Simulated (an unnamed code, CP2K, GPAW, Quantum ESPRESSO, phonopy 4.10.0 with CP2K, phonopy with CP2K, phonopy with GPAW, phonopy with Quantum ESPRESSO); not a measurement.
# NaSbSe3 (Pm-3m): zone-centre modes from displaced atoms, part 3 of 3

Aim: the zone-centre modes of NaSbSe3 (Pm-3m) from the forces on displaced atoms, in more than one program.

Quantum ESPRESSO 7.5; DFT LDA, plane waves, GBRV ultrasoft pseudopotentials (first level; the others are named where they enter).

So far, highest optical zone-centre mode (no LO-TO term) (cm⁻¹): step 5 (force constants by phonopy, Quantum ESPRESSO LDA (own cell)) 157; step 8 (force constants by phonopy, GPAW LDA (own cell)) 156; step 11 (from forces to phonons, GPAW LDA szp(dzp)) 179.

The structure was built from a prototype and need not be the compound's stable phase.

## 14. From forces to phonons, CP2K GFN1-xTB

Level of this step: GFN1-xTB tight binding, periodic (phonopy 4.10.0 with CP2K).

File phonons.py:

```python
import numpy as np
import phonopy

ph = phonopy.load('phonopy_disp.yaml', produce_fc=False, is_nac=False)
f = np.load('forces.npy')
ph.forces = f - f.mean(axis=1, keepdims=True)
ph.produce_force_constants()
ph.symmetrize_force_constants()
ph.run_qpoints([[0, 0, 0]])
print('THz', np.round(ph.qpoints.frequencies[0], 3))
ph.set_irreps([0, 0, 0], degeneracy_tolerance=0.05)
ph.show_irreps()
```

On the command line:

```sh
> python phonons.py
```

What it wrote:

```text
THz [-3.703 -3.703 -3.703 -1.654 -1.654 -1.654 -0.     0.     0.     0.421
  0.421  0.421  4.36   4.36   4.36 ]

-------------------------------
  Irreducible representations
-------------------------------
q-point: [0. 0. 0.]
Point group: m-3m
Point group at q-point: m-3m

Original rotation matrices:

     1         2         3         4         5         6
 --------  --------  --------  --------  --------  --------
  1  0  0  -1  0  0   0 -1  0   0  1  0  -1  0  0   1  0  0
  0  1  0   0 -1  0   1  0  0  -1  0  0   0 -1  0   0  1  0
  0  0  1   0  0 -1   0  0  1   0  0 -1   0  0  1   0  0 -1

     7         8         9        10        11        12
 --------  --------  --------  --------  --------  --------
[...]
13        14        15        16        17        18
 --------  --------  --------  --------  --------  --------
[...]
37        38        39        40        41        42
[...]
43        44        45        46        47        48
[...]
Transformation matrix:

 1.000  0.000  0.000
 0.000  1.000  0.000
[...]
C2        sgd       C3        S6        C4        S4
[...]
C3        S6        C2        sgd       C3        S6
[...]
C4        S4        C3        S6        C4        S4
[...]
C3        S6        C2        sgd       C3        S6
 --------  --------  --------  --------  --------  --------
[...]
C2        sgd       C3        S6        C4        S4
 --------  --------  --------  --------  --------  --------
[...]
0  0 -1   0  0  1   0  0 -1   0  0  1   0  0 -1   0  0  1
  0 -1  0   0  1  0  -1  0  0   1  0  0   0  1  0   0 -1  0

Character table:

  1 (  -3.703): T1u
    ( 3,   0.0) ( 3, 180.0) ( 1,   0.0) ( 1, 180.0) ( 1, 180.0) ( 1,   0.0)
    ( 1,   0.0) ( 1, 180.0) ( 1, 180.0) ( 1,   0.0) ( 1, 180.0) ( 1,   0.0)
    ( 1, 180.0) ( 1,   0.0) ( 1, 180.0) ( 1,   0.0) ( 0,   0.0) ( 0,   0.0)
[...]
4 (  -1.654): T2u
[...]
7 (  -0.000): T1u
[...]
10 (   0.421): T1u
[...]
13 (   4.360): T1u
[...]
( 0,   0.0) ( 0,   0.0) ( 1, 180.0) ( 1,   0.0) ( 0,   0.0) ( 0,   0.0)
    ( 1, 180.0) ( 1,   0.0) ( 0,   0.0) ( 0,   0.0) ( 1,   0.0) ( 1, 180.0)
```

Worked out from the results:

```yaml
highest_optical_zone_centre_mode_no_lo_to_term: 145.4 cm⁻¹
lowest_optical_zone_centre_mode: -123.5 cm⁻¹
```

No LO-TO term; unit eigenvectors of the mass-weighted matrix. Modes at Γ, with each element's share of the kinetic energy (negative means imaginary):

| mode | frequency (cm⁻¹) | symmetry | Na % | Sb % | Se % |
| --- | --- | --- | --- | --- | --- |
| 1 | -123.5 | T1u | 83 | 1 | 16 |
| 2 | -123.5 | T1u | 83 | 1 | 16 |
| 3 | -123.5 | T1u | 83 | 1 | 16 |
| 4 | -55.2 | T2u | 0 | 0 | 100 |
| 5 | -55.2 | T2u | 0 | 0 | 100 |
| 6 | -55.2 | T2u | 0 | 0 | 100 |
| 7 | 0.0 | T1u | 6 | 32 | 62 |
| 8 | 0.0 | T1u | 6 | 32 | 62 |
| 9 | 0.0 | T1u | 6 | 32 | 62 |
| 10 | 14.0 | T1u | 11 | 49 | 40 |
| 11 | 14.0 | T1u | 11 | 49 | 40 |
| 12 | 14.0 | T1u | 11 | 49 | 40 |
| 13 | 145.4 | T1u | 0 | 18 | 82 |
| 14 | 145.4 | T1u | 0 | 18 | 82 |
| 15 | 145.4 | T1u | 0 | 18 | 82 |

Displacements in mode 2 (-123.5 cm⁻¹), the largest set to 1:
```
Na1  0.00 -0.14  1.00
Sb2  0.00 -0.01  0.04
Se3  0.00  0.02 -0.02
Se4  0.00  0.00 -0.17
Se5  0.00  0.02 -0.17
```

Displacements in mode 14 (145.4 cm⁻¹), the largest set to 1:
```
Na1  0.00 -0.01 -0.05
Sb2  0.00 -0.08 -0.39
Se3  0.00 -0.04  1.00
Se4  0.00  0.20 -0.19
Se5  0.00 -0.04 -0.19
```

The highest optical mode goes from 157 cm⁻¹ in the first level to 145 cm⁻¹ in the same cell, which was relaxed with LDA and not with GFN1-xTB.

## 15. The two compared: Quantum ESPRESSO LDA GBRV ultrasoft 45 (own cell) and CP2K GFN1-xTB

Numbers from this step:

```
root-mean-square difference : 36.92 cm⁻¹
largest difference          : 64.34 cm⁻¹
```

Optical modes, paired by symmetry label. Frequencies side by side, by row:

| q (reciprocal lattice) | mode | Quantum ESPRESSO LDA GBRV ultrasoft 45 (own cell) (cm⁻¹) | CP2K GFN1-xTB (cm⁻¹) |
| --- | --- | --- | --- |
| 0 0 0 | 1 | -89.39 | -123.5 |
| 0 0 0 | 2 | -89.39 | -123.5 |
| 0 0 0 | 3 | -89.39 | -123.5 |
| 0 0 0 | 4 | -58.84 | -55.16 |
| 0 0 0 | 5 | -58.84 | -55.16 |
| 0 0 0 | 6 | -58.84 | -55.16 |
| 0 0 0 | 7 | -50.3 | 14.04 |
| 0 0 0 | 8 | -50.3 | 14.04 |
| 0 0 0 | 9 | -50.3 | 14.04 |
| 0 0 0 | 13 | 157 | 145.4 |
| 0 0 0 | 14 | 157 | 145.4 |
| 0 0 0 | 15 | 157 | 145.4 |

The largest difference on the solved modes is 64.3 cm⁻¹, 41 % of the first level's highest frequency, on a mode that goes from 50i to 14 cm⁻¹.

## 16. The ladder

Results are set side by side.

Optical modes at the zone centre, no LO-TO term. Levels:

| level | volume (Å³/atom) | highest (cm⁻¹) | median (cm⁻¹) | lowest optical (cm⁻¹) | imaginary modes |
| --- | --- | --- | --- | --- | --- |
| Quantum ESPRESSO LDA GBRV ultrasoft 45 (own cell) | 29.16 | 157 | -54.6 | -89.4 | 9 |
| GPAW LDA 650 (own cell) | 28.97 | 155.5 | -53.5 | -88.7 | 9 |
| GPAW LDA szp(dzp) | 29.16 | 178.9 | -57.9 | -102 | 9 |
| CP2K GFN1-xTB | 29.16 | 145.4 | -20.6 | -123.5 | 6 |

The highest mode spans 145.4 to 178.9 cm⁻¹ over the rows.

## 17. Results

* space group after relaxation: Pm-3m
* highest and lowest optical mode, Quantum ESPRESSO LDA GBRV ultrasoft 45 (own cell): 157 and -89 cm⁻¹
* highest and lowest optical mode, GPAW LDA 650 (own cell): 156 and -89 cm⁻¹
* highest and lowest optical mode, GPAW LDA szp(dzp): 179 and -102 cm⁻¹
* highest and lowest optical mode, CP2K GFN1-xTB: 145 and -124 cm⁻¹
* highest optical zone-centre mode (no LO-TO term) (first level): 157.0 cm⁻¹

What this shows: With Quantum ESPRESSO LDA the optical modes of NaSbSe3 at the zone centre run from 89i to 157 cm⁻¹, so the structure is a saddle point at this level. In the first level's cell, GPAW LDA szp(dzp) misses Quantum ESPRESSO LDA GBRV ultrasoft 45 by 9.9 %, and CP2K GFN1-xTB, the farthest, misses it by 24 % of its highest frequency (root mean square). Each in its own relaxed cell, GPAW LDA 650 misses Quantum ESPRESSO LDA GBRV ultrasoft 45 by 0.71 % of its highest frequency (root mean square). Of the further levels GPAW LDA 650 (own cell) and GPAW LDA szp(dzp) stand closest, 10 % apart by the same measure. Imaginary modes count as negative numbers here; near zero a small change of the force constants moves a frequency far, so these shares overstate differences in soft modes and another measure could rank the levels otherwise. Where modes are paired by rank, a crossing of modes can hide larger changes than these shares show. Every level has imaginary modes at the zone centre, so this structure is a saddle point. Fitted and semiempirical models are trusted only near the systems that they were fitted to. These are harmonic frequencies at zero temperature: anharmonic shifts and linewidths and thermal expansion are left out. Spin-orbit coupling is left out, which can matter for the heavy elements here. The functional closes or nearly closes the gap here, so the crystal was run with smearing as for a metal, whatever it is in nature. The unnamed code's run uses PAW files made for PBE under another functional. The structure is a hypothetical one, built on a prototype. The electrons are smeared by 0.0999611 and 0.1 eV in the forces, which acts like an electron temperature; in a metal or semimetal, modes can move by several per cent with it and with the k mesh.

Measured cost of this study's runs, whether or not they are used above (NaSbSe3, 5 atoms), on shared hosts:

| program | run | level | k-mesh | cutoff | basis | supercell | hardware | wall time |
| --- | --- | --- | --- | --- | --- | --- | --- | --- |
| unnamed code | SCF | LDA | 4×4×4 | 420 eV | – | – | 4 threads of Arm Neoverse V2 | 1.1 s |

[Host names and launcher messages were left out of these logs when they were recorded.]

[Logs are printed without paths, hosts, clocks, repeated set-up lines and the standing remarks that a program may print on its own settings, such as how far it seeks lower states.]

[Hosts, paths, dates, database ids (printed as entryN), source tags and the programs' standing remarks are cut or masked in the printed files.]
